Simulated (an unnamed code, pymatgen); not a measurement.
# Powder indexing, worked

A single-phase powder gives the lines below with Cu Kα1 X-rays, λ = 1.54056 Å. It contains Pb and Cd. Its calculated density is 9.25 g/cm³.

The pattern is calculated, not measured: kinematic powder X-ray diffraction, neutral independent atoms without anomalous dispersion, Lorentz-polarisation factor of an unpolarised beam without monochromator (pymatgen; isotropic B of 0.55 Å² (Pb) and 0.48 Å² (Cd)). In this Laue class inequivalent planes fall at the same angle; a line is named by one strong member, which may differ between radiations. Listed are lines of intensity 1 or more between 0° and 85°.

```csv
2θ (°),I
23.253,4.2
28.237,100.0
31.908,2.3
39.855,36.0
40.859,35.0
48.699,6.3
50.408,19.6
52.756,3.5
54.634,2.3
58.400,11.2
65.396,14.8
66.819,16.1
70.421,1.1
71.677,6.4
73.721,10.8
74.398,5.5
84.754,1.3
```

Q: What are the crystal system, the lattice parameters and the possible space groups?

A cell with hexagonal axes accounts for every line: 1/d² = 4(h² + hk + k²)/(3a²) + l²/c². Least squares over the listed lines gives 4/(3a²) = 0.068450 and 1/c² = 0.031833 Å⁻².

```
2θ (°)  1/d² obs  hkl  1/d² calc
23.253   0.06845  100    0.06845
28.237   0.10028  011    0.10028
31.908   0.12733  002    0.12733
39.855   0.19579  102    0.19578
40.859   0.20535  110    0.20535
48.699   0.28651  003    0.28650
50.408   0.30563  201    0.30563
52.756   0.33269  112    0.33268
54.634   0.35495  013    0.35495
58.400   0.40114  022    0.40113
65.396   0.49185  113    0.49185
66.819   0.51098  121    0.51098
70.421   0.56031  203    0.56030
71.677   0.57778  014    0.57778
73.721   0.60648  212    0.60648
74.398   0.61605  300    0.61605
84.754   0.76565  123    0.76565
```

Cell: a = 4.4135 Å, c = 5.6048 Å; volume 94.5 Å³.

In the true structure no condition holds for general hkl: the lattice is primitive. The space group sets no further condition on zones or rows. Absences alone leave P3, P-3, P312, P321, P3m1, P31m, P-31m, P-3m1, P6, P-6, P6/m, P622, P6mm, P-6m2, P-62m and P6/mmm; intensities must choose among them.

The cell's mass is ρV/1.6605 = 527 u, which 1 × CdPb2 (526.81 u each) matches.

The structure behind the pattern is CdPb2 in P-3m1 (no. 164):

| site | atom | x | y | z |
| --- | --- | --- | --- | --- |
| 2d | Pb | 1/3 | 2/3 | 0.3146 |
| 1a | Cd | 0 | 0 | 0 |

A made-up structure: cell and coordinates come from a PBE relaxation of a made-up starting structure.

Measured cost of the runs behind these results (CdPb2), all on 4 threads of Arm Neoverse V1, shared host:

| program | run | level | atoms | k-mesh | cutoff | wall time |
| --- | --- | --- | --- | --- | --- | --- |
| pymatgen | X-ray powder pattern | – | – | – | – | 1.7 s |
| unnamed code | cell relaxation | PBE | 3 | 7×7×5 | 420 eV | 11 s |

[Logs are printed without paths, hosts, clocks, repeated set-up lines and the standing remarks that a program may print on its own settings, such as how far it seeks lower states.]

[A formula made up here can match a known compound.]
